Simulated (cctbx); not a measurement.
# Accept or mend?

Cell a = 3.6830 Å, b = 3.6830 Å, c = 5.6940 Å, α = 90.00°, β = 90.00°, γ = 120.00°; space group P6_3/mmc (no. 194). The compound is TaSi.

The data are simulated with cctbx, not measured: Mo Kα, λ = 0.71073 Å, to d = 0.77 Å, 95 % of the full sphere, strongest reflection 5000 counts, noise from counting, a 4 % proportional error and a noise floor of 8 counts (s.d.); no absorption.

An anisotropic refinement with weights 1/σ² prints:

```text
Rint 0.036, 43 unique reflections to 0.77 A
cycle     R1     wR2    GooF  max shift (A)
   1  0.0323  0.0735   4.110   0.00000
   2  0.0112  0.0227   1.271   0.00000
final R1 0.0112 wR2 0.0227 GooF 1.271  parameters 4  data/parameter 10.8
atom        x        y        z      Ueq    occ   su(xyz)  su(Uiso or U11)
Ta1    0.00000  0.00000  0.50000   0.0057  1.000  0.00000  0.0002
Si1    0.66667  0.33333  0.75000   0.0157  1.000  0.00000  0.0010
difference map: max 0.49 min -0.76 rms 0.20
Q1    0.0052  0.5026  0.2500    6    0.55  1.05 A from Si1
Q2    0.0000  0.0000  0.2500    2    0.52  1.42 A from Ta1
Q3    0.1681  0.3362  0.5655   12    0.42  1.14 A from Ta1
Q4    0.0757  0.1515  0.0418   12    0.38  0.54 A from Ta1
Q5    0.1500  0.3000  0.7500    6    0.29  1.72 A from Ta1
Q6    0.0413  0.5206  0.5673   12    0.22  1.58 A from Si1
```

**Question.** Can this result stand? If not, what is the likely fault?

Mend it. The fault: dispersion terms of the wrong wavelength (1.54184 Å). Against the right model at the same level, R1 goes from 0.0083 to 0.0112 and GooF from 0.86 to 1.27, U of Si1 swells from 0.0100 to 0.0157 Å² and U of Ta1 shrinks from 0.0082 to 0.0057 Å². f′ and f″ must be those of the data's wavelength; the error mimics a mistyped heavy atom. The signs are weak, and the output alone doesn't single this fault out.

The compound is TaSi. The right model at the same level gives:

```text
Rint 0.036, 43 unique reflections to 0.77 A
cycle     R1     wR2    GooF  max shift (A)
   1  0.0126  0.0302   1.686   0.00000
   2  0.0083  0.0154   0.861   0.00000
final R1 0.0083 wR2 0.0154 GooF 0.861  parameters 4  data/parameter 10.8
atom        x        y        z      Ueq    occ   su(xyz)  su(Uiso or U11)
Ta1    0.00000  0.00000  0.50000   0.0082  1.000  0.00000  0.0002
Si1    0.66667  0.33333  0.75000   0.0100  1.000  0.00000  0.0007
difference map: max 0.43 min -0.60 rms 0.16
Q1    0.0360  0.5180  0.2500    6    0.48  0.95 A from Si1
Q2    0.0000  0.0000  0.2500    2    0.42  1.42 A from Ta1
Q3    0.1583  0.3166  0.5624   12    0.42  1.07 A from Ta1
Q4    0.9937  0.4969  0.0763   12    0.25  1.47 A from Si1
Q5    0.1436  0.2872  0.7500    6    0.24  1.69 A from Ta1
Q6    0.0000  0.2000  0.0000   12    0.22  0.74 A from Ta1
```

Isotropic U is held between 0.0001 and 1 Å² by the program, and listed peak heights are interpolated, so they can pass the grid's maximum.

The model was made for the exercise: a known structure type with other elements put in, its volume estimated, not relaxed; displacement parameters are assumed.

Measured cost of the runs behind these results (cctbx, TaSi), all on 1 thread of AMD EPYC 7R13 (Zen 3), shared host:

| run | wall time |
| --- | --- |
| refinement | 0.35 s |
| refinement (altered settings) | 0.37 s |

[Middle refinement cycles are left out of these outputs.]

[Logs are printed without paths, hosts, clocks, repeated set-up lines and the standing remarks that a program may print on its own settings, such as how far it seeks lower states.]
